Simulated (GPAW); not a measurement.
**1T-ZrSeTe monolayer: work function by functional and basis**

Aim: the work function of both faces of 1T-ZrSeTe monolayer, and its spread over functionals and bases.

Program: GPAW 26.7.0. Level of theory: GPAW, PAW setups; layer in a repeated cell with vacuum, relaxation of atoms and in-plane cell, in the first sound run; inputs show where later runs differ. Results are calculated unless marked as measured.

## Step 1: The structure

The cell holds 3 atoms: 1 Te, 1 Zr and 1 Se. Cell: a = 3.885 Å, b = 3.885 Å, c = 17.622 Å, α = 90.0°, β = 90.0°, γ = 120.0°. Vacuum lies along c.

## Step 2: Relaxing the atoms

Forces are removed first; all later runs use this geometry.

File run.py:

```python
import json
import numpy as np
from ase import Atoms
from ase.filters import FrechetCellFilter
from ase.optimize import BFGS
from gpaw import GPAW, PW

slab = Atoms(
    ['Te', 'Zr', 'Se'],
    positions=[
        [1.94250, 1.12150, 7.00000],
        [0.00000, 0.00000, 8.95437],
        [-0.00000, 2.24301, 10.62198]],
    cell=[[3.885, 0.0, 0.0], [-1.9425, 3.36451, 0.0], [0.0, 0.0, 17.622]],
    pbc=[True, True, True])

slab.calc = GPAW(mode=PW(600), xc='PBE', kpts={'size': (9, 9, 1), 'gamma': True},
                 occupations={'name': 'fermi-dirac', 'width': 0.05}, nbands='160%',
                 convergence={'density': 1e-05}, maxiter=200,
                 symmetry={'tolerance': 1e-3}, txt='slab.txt')
result = {}
# The in-plane cell is free; stress needs a cell that repeats along all three vectors
path = []
opt = BFGS(FrechetCellFilter(slab, mask=[1, 1, 0, 0, 0, 1]), maxstep=0.2)
opt.attach(lambda: path.append((slab.get_potential_energy(), slab.positions.tolist(), slab.get_forces().tolist())))
result['relaxed'] = bool(opt.run(fmax=0.02, steps=45))
result['path'] = path
result['cell'] = slab.cell.tolist()
print('in-plane lattice', slab.cell.cellpar().round(4)[[0, 1, 5]])
energy = slab.get_potential_energy()
fermi = slab.calc.get_fermi_level()
v = slab.calc.get_electrostatic_potential().mean((0, 1)) - fermi
n = slab.calc.get_pseudo_density().mean((0, 1))
L = slab.cell[2, 2]
z = np.arange(len(v)) * L / len(v)
low, high = slab.positions[:, 2].min(), slab.positions[:, 2].max()
below, above = np.interp([low - 4.8, high + 4.8], z, v)
slopes = [np.interp(x, z, np.gradient(v, z)) for x in (low - 4.8, high + 4.8)]
eps = np.array([[slab.calc.get_eigenvalues(k, s) for k in range(len(slab.calc.get_ibz_k_points()))]
                for s in range(slab.calc.get_number_of_spins())]) - fermi
top, bottom = eps[eps < 0].max(), eps[eps > 0].min()
dipole = slab.get_dipole_moment()[2]
print(f'energy {energy:.4f} eV, Fermi level {fermi:.4f} eV, dipole {dipole:.5f} e A')
print(f'potential 4.8 A off the faces, from the Fermi level: lower {below:.4f} eV, upper {above:.4f} eV')
print(f'slope of the potential there: lower {slopes[0]:.5f}, upper {slopes[1]:.5f} eV/A')
print(f'nearest levels on the mesh: {top:.4f} and {bottom:.4f} eV')
print('magnetic moment', round(slab.get_magnetic_moment(), 3))
result.update(energy=energy, fermi=fermi, dipole=dipole, below=below, above=above, slopes=slopes, edges=[top, bottom],
              z=z.tolist(), v=v.tolist(), n=n.tolist(), positions=slab.positions.tolist(),
              forces=slab.get_forces(apply_constraint=False).tolist(), moments=slab.get_magnetic_moments().tolist())
json.dump(result, open('result.json', 'w'))
```

Command:

```console
> OMP_NUM_THREADS=1 OPENBLAS_NUM_THREADS=1 python run.py
```

Log:

```text
Step          Energy          fmax
BFGS:    0      -17.334390        1.356310
BFGS:    1      -17.380379        1.141344
BFGS:    2      -17.473640        0.312929
BFGS:    3      -17.477948        0.226244
BFGS:    4      -17.480296        0.184325
BFGS:    5      -17.486118        0.175449
BFGS:    6      -17.487601        0.179148
BFGS:    7      -17.489578        0.108846
BFGS:    8      -17.490460        0.060134
BFGS:    9      -17.490790        0.015017
in-plane lattice [  3.8771   3.8771 120.    ]
energy -17.4879 eV, Fermi level -0.8050 eV, dipole -0.00219 e A
potential 4.8 A off the faces, from the Fermi level: lower 4.9073 eV, upper 4.9147 eV
slope of the potential there: lower -0.00176, upper -0.00157 eV/A
nearest levels on the mesh: -0.2981 and 0.0419 eV
magnetic moment 0.0
```

The job ended after 4.2 min (1 thread of Intel Xeon Platinum 8375C at 2.90GHz (Ice Lake), shared host; peak memory 0.43 GiB).

Numbers from this step:

| Property | Result |
| --- | --- |
| dipole along the normal | -0.002191 e·Å |
| levels nearest the Fermi level on the mesh | -0.2981, 0.04191 eV from the Fermi level |

Table of electrostatic potential energy of an electron (without an applied field's), less the Fermi level, planar mean by z:

z (Å), electrostatic potential energy of an electron (without an applied field's), less the Fermi level, planar mean (eV) and a bar from the least value:
```
      0.0        4.9 ##############################
      0.5        4.9 ##############################
      1.0        4.9 ##############################
      1.5        4.9 ##############################
      2.0        4.9 ##############################
      2.5        4.9 ##############################
      3.0        4.9 ##############################
      3.5        4.9 ##############################
      4.0        4.9 ##############################
      4.5        4.9 ##############################
      5.0        4.8 ##############################
      5.5        4.3 #############################
      6.0        2.5 ##########################
      6.5       -4.1 #################
      7.0      -15.5 
      7.5      -10.2 ########
      8.0       -3.3 ##################
      8.5       -8.1 ###########
      9.0      -15.4 
      9.5       -8.7 ##########
     10.0       -7.6 ############
     10.5      -14.3 ##
     11.0       -2.9 ##################
     11.5        3.1 ###########################
     12.0        4.5 #############################
     12.5        4.8 ##############################
     13.0        4.9 ##############################
     13.5        4.9 ##############################
     14.0        4.9 ##############################
     14.5        4.9 ##############################
     15.0        4.9 ##############################
     15.5        4.9 ##############################
     16.0        4.9 ##############################
     16.5        4.9 ##############################
     17.0        4.9 ##############################
     17.5        4.9 ##############################
```

Table of pseudo valence density, planar mean by z:

z (Å), pseudo valence density, planar mean (e/Å³) and a bar from the least value:
```
     0.00      0.000 
     0.53      0.000 
     0.88      0.000 
     1.41      0.000 
     1.94      0.000 
     2.29      0.000 
     2.82      0.000 
     3.35      0.000 
     3.70      0.000 
     4.23      0.001 
     4.76      0.003 
     5.11      0.009 
     5.64      0.038 #
     6.17      0.143 #####
     6.52      0.246 #########
     7.05      0.099 ####
     7.58      0.296 ###########
     7.93      0.279 ##########
     8.46      0.378 ##############
     8.99      0.837 ##############################
     9.52      0.444 ################
     9.87      0.371 #############
    10.40      0.202 #######
    10.93      0.287 ##########
    11.28      0.159 ######
    11.81      0.037 #
    12.34      0.007 
    12.69      0.003 
    13.22      0.001 
    13.75      0.000 
    14.10      0.000 
    14.63      0.000 
    15.15      0.000 
    15.51      0.000 
    16.04      0.000 
    16.56      0.000 
    16.92      0.000 
    17.45      0.000
```

The relaxation lowered the energy of the cell by 0.158 eV (energies extrapolated to zero smearing; the optimiser's log prints free energies). The largest force left on a free atom is 0.015 eV/Å.

## Step 3: Plane waves, PBE

The work function is the vacuum plateau of the electrostatic potential less the Fermi level; a dipole layer lets the two faces have plateaus of their own.

This step: GPAW, PAW setups; slab in vacuum (GPAW 26.7.0).

The cell differs from the one that the last finished run ended in (c 17.622 → 17.370 Å).

run.py, as its differences from that of step 2:

```diff
@@ -3,4 +3,2 @@
 from ase import Atoms
-from ase.filters import FrechetCellFilter
-from ase.optimize import BFGS
 from gpaw import GPAW, PW
@@ -10,21 +8,14 @@
     positions=[
-        [1.94250, 1.12150, 7.00000],
-        [0.00000, 0.00000, 8.95437],
-        [-0.00000, 2.24301, 10.62198]],
-    cell=[[3.885, 0.0, 0.0], [-1.9425, 3.36451, 0.0], [0.0, 0.0, 17.622]],
-    pbc=[True, True, True])
+        [1.93854, 1.11921, 7.00000],
+        [-0.00000, -0.00000, 8.88747],
+        [-0.00000, 2.23844, 10.37001]],
+    cell=[[3.87708, 0.0, 0.0], [-1.93854, 3.35765, 0.0], [0.0, 0.0, 17.37]],
+    pbc=[True, True, False])
 
-slab.calc = GPAW(mode=PW(600), xc='PBE', kpts={'size': (9, 9, 1), 'gamma': True},
+slab.calc = GPAW(mode=PW(400), xc='PBE', kpts={'size': (9, 9, 1), 'gamma': True},
                  occupations={'name': 'fermi-dirac', 'width': 0.05}, nbands='160%',
                  convergence={'density': 1e-05}, maxiter=200,
+                 poissonsolver={'dipolelayer': 'xy'},
                  symmetry={'tolerance': 1e-3}, txt='slab.txt')
 result = {}
-# The in-plane cell is free; stress needs a cell that repeats along all three vectors
-path = []
-opt = BFGS(FrechetCellFilter(slab, mask=[1, 1, 0, 0, 0, 1]), maxstep=0.2)
-opt.attach(lambda: path.append((slab.get_potential_energy(), slab.positions.tolist(), slab.get_forces().tolist())))
-result['relaxed'] = bool(opt.run(fmax=0.02, steps=45))
-result['path'] = path
-result['cell'] = slab.cell.tolist()
-print('in-plane lattice', slab.cell.cellpar().round(4)[[0, 1, 5]])
 energy = slab.get_potential_energy()
```

Log:

```text
energy -17.4023 eV, Fermi level -0.7463 eV, dipole -0.00165 e A
potential 4.8 A off the faces, from the Fermi level: lower 4.9020 eV, upper 4.9224 eV
slope of the potential there: lower -0.00019, upper 0.00003 eV/A
nearest levels on the mesh: -0.2975 and 0.0419 eV
magnetic moment 0.0
```

The job ended after 17 s (1 thread; peak memory 0.2 GiB).

This step gave:

| Property | Result |
| --- | --- |
| dipole along the normal | -0.001652 e·Å |
| levels nearest the Fermi level on the mesh | -0.2975, 0.04189 eV from the Fermi level |
| upper work function | 4.922 eV |
| lower work function | 4.902 eV |

Table of electrostatic potential energy of an electron (without an applied field's), less the Fermi level, planar mean by z:

| z (Å) | electrostatic potential energy of an electron (without an applied field's), less the Fermi level, planar mean (eV) |
| --- | --- |
| 0.0 | 4.91 |
| 0.5 | 4.90 |
| 1.0 | 4.90 |
| 1.5 | 4.90 |
| 2.0 | 4.90 |
| 2.5 | 4.90 |
| 3.0 | 4.90 |
| 3.5 | 4.90 |
| 4.0 | 4.89 |
| 4.5 | 4.86 |
| 5.0 | 4.71 |
| 5.5 | 4.10 |
| 6.0 | 1.68 |
| 6.5 | -6.53 |
| 7.0 | -16.2 |
| 7.5 | -7.86 |
| 8.0 | -3.44 |
| 8.5 | -10.2 |
| 9.0 | -14.9 |
| 9.5 | -7.34 |
| 10.0 | -9.30 |
| 10.5 | -12.9 |
| 11.0 | -0.996 |
| 11.5 | 3.57 |
| 12.0 | 4.63 |
| 12.5 | 4.86 |
| 13.0 | 4.91 |
| 13.5 | 4.92 |
| 14.0 | 4.92 |
| 14.5 | 4.92 |
| 15.0 | 4.92 |
| 15.5 | 4.92 |
| 16.0 | 4.92 |
| 16.5 | 4.92 |
| 17.0 | 4.92 |

Table of pseudo valence density, planar mean by z:

z (Å), pseudo valence density, planar mean (e/Å³) and a bar from the least value:
```
     0.00      0.000 
     0.43      0.000 
     0.86      0.000 
     1.29      0.000 
     1.93      0.000 
     2.36      0.000 
     2.79      0.000 
     3.22      0.000 
     3.65      0.000 
     4.07      0.001 
     4.72      0.004 
     5.15      0.013 
     5.58      0.043 ##
     6.00      0.126 #####
     6.43      0.249 #########
     6.86      0.122 #####
     7.51      0.302 ###########
     7.93      0.270 ##########
     8.36      0.385 ##############
     8.79      0.804 ##############################
     9.22      0.599 ######################
     9.65      0.374 ##############
    10.29      0.201 #######
    10.72      0.293 ###########
    11.15      0.166 ######
    11.58      0.053 ##
    12.01      0.015 #
    12.44      0.004 
    13.08      0.001 
    13.51      0.000 
    13.94      0.000 
    14.37      0.000 
    14.80      0.000 
    15.23      0.000 
    15.87      0.000 
    16.30      0.000 
    16.73      0.000 
    17.16      0.000
```

The potential is flat to 1.9e-4 eV/Å where it is read, so the vacuum is wide enough.

## Step 4: Self-consistent run: xc = "RPBE"

The same geometry under RPBE, to see how far the functional moves the levels against the vacuum.

run.py, as its differences from that of step 3:

```diff
@@ -14,3 +14,3 @@
 
-slab.calc = GPAW(mode=PW(400), xc='PBE', kpts={'size': (9, 9, 1), 'gamma': True},
+slab.calc = GPAW(mode=PW(400), xc='RPBE', kpts={'size': (9, 9, 1), 'gamma': True},
                  occupations={'name': 'fermi-dirac', 'width': 0.05}, nbands='160%',
```

Log:

```text
energy -16.4363 eV, Fermi level -0.6356 eV, dipole -0.00217 e A
potential 4.8 A off the faces, from the Fermi level: lower 4.7889 eV, upper 4.8165 eV
slope of the potential there: lower -0.00022, upper 0.00004 eV/A
nearest levels on the mesh: -0.3179 and 0.0425 eV
magnetic moment 0.0
```

Run time: 16 s. Hardware: 1 thread; peak memory 0.19 GiB.

Numbers from this step:

```yaml
dipole_along_the_normal: -0.002166 e·Å
levels_nearest_the_fermi_level_on_the_mesh: -0.3179, 0.04250 eV from the Fermi level
upper_work_function: 4.816 eV
lower_work_function: 4.789 eV
```

Electrostatic potential energy of an electron (without an applied field's), less the Fermi level, planar mean against z:

| z (Å) | electrostatic potential energy of an electron (without an applied field's), less the Fermi level, planar mean (eV) |
| --- | --- |
| 0 | 4.80 |
| 1 | 4.79 |
| 2 | 4.79 |
| 3 | 4.79 |
| 4 | 4.78 |
| 5 | 4.59 |
| 6 | 1.57 |
| 7 | -16.3 |
| 8 | -3.55 |
| 9 | -15.1 |
| 10 | -9.42 |
| 11 | -1.11 |
| 12 | 4.52 |
| 13 | 4.80 |
| 14 | 4.82 |
| 15 | 4.82 |
| 16 | 4.82 |
| 17 | 4.82 |

The pseudo valence density, planar mean oscillates, so the rows of the table below give means over windows of 1 Å about each position, cut where the curve ends. Its maxima inside the range that stand out by 2 % of the span (Å: e/Å³): 6.4: 0.249, 7.5: 0.301, 8.8: 0.804, 10.7: 0.293. Its minima: 7.1: 0.111, 7.9: 0.270, 10.3: 0.201.

Pseudo valence density, planar mean against z; means over each step:

| z (Å) | pseudo valence density, planar mean (e/Å³) |
| --- | --- |
| 3 | 4.7e-5 |
| 4 | 7.3e-4 |
| 5 | 0.0125 |
| 6 | 0.135 |
| 7 | 0.188 |
| 8 | 0.324 |
| 9 | 0.646 |
| 10 | 0.316 |
| 11 | 0.197 |
| 12 | 0.0231 |
| 13 | 0.00113 |
| 14 | 5.6e-5 |

Force by atom:

| atom | x (eV/Å) | y (eV/Å) | z (eV/Å) | size |
| --- | --- | --- | --- | --- |
| Te1 | 0.000 | 0.000 | -0.193 | 0.193 |
| Zr2 | 0.000 | 0.000 | -0.020 | 0.020 |
| Se3 | 0.000 | 0.000 | 0.213 | 0.213 |

The upper face's work function is 4.816 eV, against 4.922 eV in the first plane-wave PBE run at this geometry.

## Step 5: OptPBE vdW: xc = "optPBE-vdW"

The same geometry under optPBE-vdW, to see how far the functional moves the levels against the vacuum (the van der Waals functionals take revPBE setups).

run.py, as its differences from that of step 4:

```diff
@@ -14,3 +14,3 @@
 
-slab.calc = GPAW(mode=PW(400), xc='RPBE', kpts={'size': (9, 9, 1), 'gamma': True},
+slab.calc = GPAW(mode=PW(400), xc='optPBE-vdW', kpts={'size': (9, 9, 1), 'gamma': True},
                  occupations={'name': 'fermi-dirac', 'width': 0.05}, nbands='160%',
```

Log:

```text
energy -57.4994 eV, Fermi level -0.8502 eV, dipole -0.00105 e A
potential 4.8 A off the faces, from the Fermi level: lower 5.0766 eV, upper 5.0886 eV
slope of the potential there: lower -0.00029, upper 0.00006 eV/A
nearest levels on the mesh: -0.3380 and 0.0439 eV
magnetic moment 0.0
```

The job ended after 26 s (1 thread; peak memory 0.33 GiB).

This step gave:

- dipole along the normal: -0.001046 e·Å
- levels nearest the Fermi level on the mesh: -0.3380, 0.04393 eV from the Fermi level
- upper work function: 5.089 eV
- lower work function: 5.077 eV

The electrostatic potential energy of an electron (without an applied field's), less the Fermi level, planar mean by z:

| z (Å) | electrostatic potential energy of an electron (without an applied field's), less the Fermi level, planar mean (eV) |
| --- | --- |
| 0.0 | 5.08 |
| 0.5 | 5.08 |
| 1.0 | 5.08 |
| 1.5 | 5.08 |
| 2.0 | 5.08 |
| 2.5 | 5.08 |
| 3.0 | 5.08 |
| 3.5 | 5.07 |
| 4.0 | 5.06 |
| 4.5 | 5.02 |
| 5.0 | 4.85 |
| 5.5 | 4.20 |
| 6.0 | 1.74 |
| 6.5 | -6.51 |
| 7.0 | -16.2 |
| 7.5 | -7.89 |
| 8.0 | -3.50 |
| 8.5 | -10.3 |
| 9.0 | -15.0 |
| 9.5 | -7.39 |
| 10.0 | -9.33 |
| 10.5 | -12.9 |
| 11.0 | -0.956 |
| 11.5 | 3.65 |
| 12.0 | 4.76 |
| 12.5 | 5.01 |
| 13.0 | 5.07 |
| 13.5 | 5.08 |
| 14.0 | 5.09 |
| 14.5 | 5.09 |
| 15.0 | 5.09 |
| 15.5 | 5.09 |
| 16.0 | 5.09 |
| 16.5 | 5.09 |
| 17.0 | 5.09 |

The upper face's work function is 5.089 eV, against 4.922 eV in the first plane-wave PBE run at this geometry.

## Step 6: Self-consistent run: xc = "vdW-DF2"

The same geometry under vdW-DF2, to see how far the functional moves the levels against the vacuum (the van der Waals functionals take revPBE setups).

run.py, as its differences from that of step 5:

```diff
@@ -14,3 +14,3 @@
 
-slab.calc = GPAW(mode=PW(400), xc='optPBE-vdW', kpts={'size': (9, 9, 1), 'gamma': True},
+slab.calc = GPAW(mode=PW(400), xc='vdW-DF2', kpts={'size': (9, 9, 1), 'gamma': True},
                  occupations={'name': 'fermi-dirac', 'width': 0.05}, nbands='160%',
```

Log:

```text
energy -264.7851 eV, Fermi level -0.8604 eV, dipole 0.00009 e A
potential 4.8 A off the faces, from the Fermi level: lower 5.1754 eV, upper 5.1717 eV
slope of the potential there: lower -0.00064, upper 0.00025 eV/A
nearest levels on the mesh: -0.3739 and 0.0475 eV
magnetic moment 0.0
```

Elapsed: 26 s, on 1 thread; peak memory 0.33 GiB.

Numbers from this step:

```
dipole along the normal                    : 8.94e-5 e·Å
levels nearest the Fermi level on the mesh : -0.3739, 0.04748 eV from the Fermi level
upper work function                        : 5.172 eV
lower work function                        : 5.175 eV
```

Electrostatic potential energy of an electron (without an applied field's), less the Fermi level, planar mean against z:

| z (Å) | electrostatic potential energy of an electron (without an applied field's), less the Fermi level, planar mean (eV) |
| --- | --- |
| 0 | 5.17 |
| 1 | 5.18 |
| 2 | 5.18 |
| 3 | 5.17 |
| 4 | 5.16 |
| 5 | 4.93 |
| 6 | 1.72 |
| 7 | -16.3 |
| 8 | -3.73 |
| 9 | -15.3 |
| 10 | -9.46 |
| 11 | -0.992 |
| 12 | 4.82 |
| 13 | 5.15 |
| 14 | 5.17 |
| 15 | 5.17 |
| 16 | 5.17 |
| 17 | 5.17 |

The upper face's work function is 5.172 eV, against 4.922 eV in the first plane-wave PBE run at this geometry.

## Step 7: Self-consistent run: xc = "revPBE"

The same geometry under revPBE, to see how far the functional moves the levels against the vacuum.

run.py, as its differences from that of step 6:

```diff
@@ -14,3 +14,3 @@
 
-slab.calc = GPAW(mode=PW(400), xc='vdW-DF2', kpts={'size': (9, 9, 1), 'gamma': True},
+slab.calc = GPAW(mode=PW(400), xc='revPBE', kpts={'size': (9, 9, 1), 'gamma': True},
                  occupations={'name': 'fermi-dirac', 'width': 0.05}, nbands='160%',
```

Log:

```text
energy -16.5699 eV, Fermi level -0.6504 eV, dipole -0.00198 e A
potential 4.8 A off the faces, from the Fermi level: lower 4.7957 eV, upper 4.8207 eV
slope of the potential there: lower -0.00021, upper 0.00004 eV/A
nearest levels on the mesh: -0.3125 and 0.0423 eV
magnetic moment 0.0
```

It took 16 s on 1 thread; peak memory 0.19 GiB.

Numbers from this step:

| Item | Value |
| --- | --- |
| dipole along the normal | -0.001980 e·Å |
| levels nearest the Fermi level on the mesh | -0.3125, 0.04226 eV from the Fermi level |
| upper work function | 4.821 eV |
| lower work function | 4.796 eV |

The upper face's work function is 4.821 eV, against 4.922 eV in the first plane-wave PBE run at this geometry.

## Step 8: Self-consistent run: xc = "LDA"

The same geometry under LDA, to see how far the functional moves the levels against the vacuum.

run.py, as its differences from that of step 7:

```diff
@@ -14,3 +14,3 @@
 
-slab.calc = GPAW(mode=PW(400), xc='revPBE', kpts={'size': (9, 9, 1), 'gamma': True},
+slab.calc = GPAW(mode=PW(400), xc='LDA', kpts={'size': (9, 9, 1), 'gamma': True},
                  occupations={'name': 'fermi-dirac', 'width': 0.05}, nbands='160%',
```

Log:

```text
energy -19.2700 eV, Fermi level -1.0425 eV, dipole -0.00058 e A
potential 4.8 A off the faces, from the Fermi level: lower 5.1930 eV, upper 5.1984 eV
slope of the potential there: lower -0.00016, upper 0.00002 eV/A
nearest levels on the mesh: -0.2630 and 0.0413 eV
magnetic moment 0.0
```

Elapsed: 16 s, on 1 thread; peak memory 0.19 GiB.

This step gave:

```yaml
dipole_along_the_normal: -5.81e-4 e·Å
levels_nearest_the_fermi_level_on_the_mesh: -0.2630, 0.04131 eV from the Fermi level
upper_work_function: 5.198 eV
lower_work_function: 5.193 eV
```

The upper face's work function is 5.198 eV, against 4.922 eV in the first plane-wave PBE run at this geometry.

[end of part 1 of 2]

[Logs are printed without paths, hosts, clocks, repeated set-up lines and the standing remarks that a program may print on its own settings, such as how far it seeks lower states.]

[Hosts, paths, dates, database ids (printed as entryN), source tags and the programs' standing remarks are cut or masked in the printed files.]
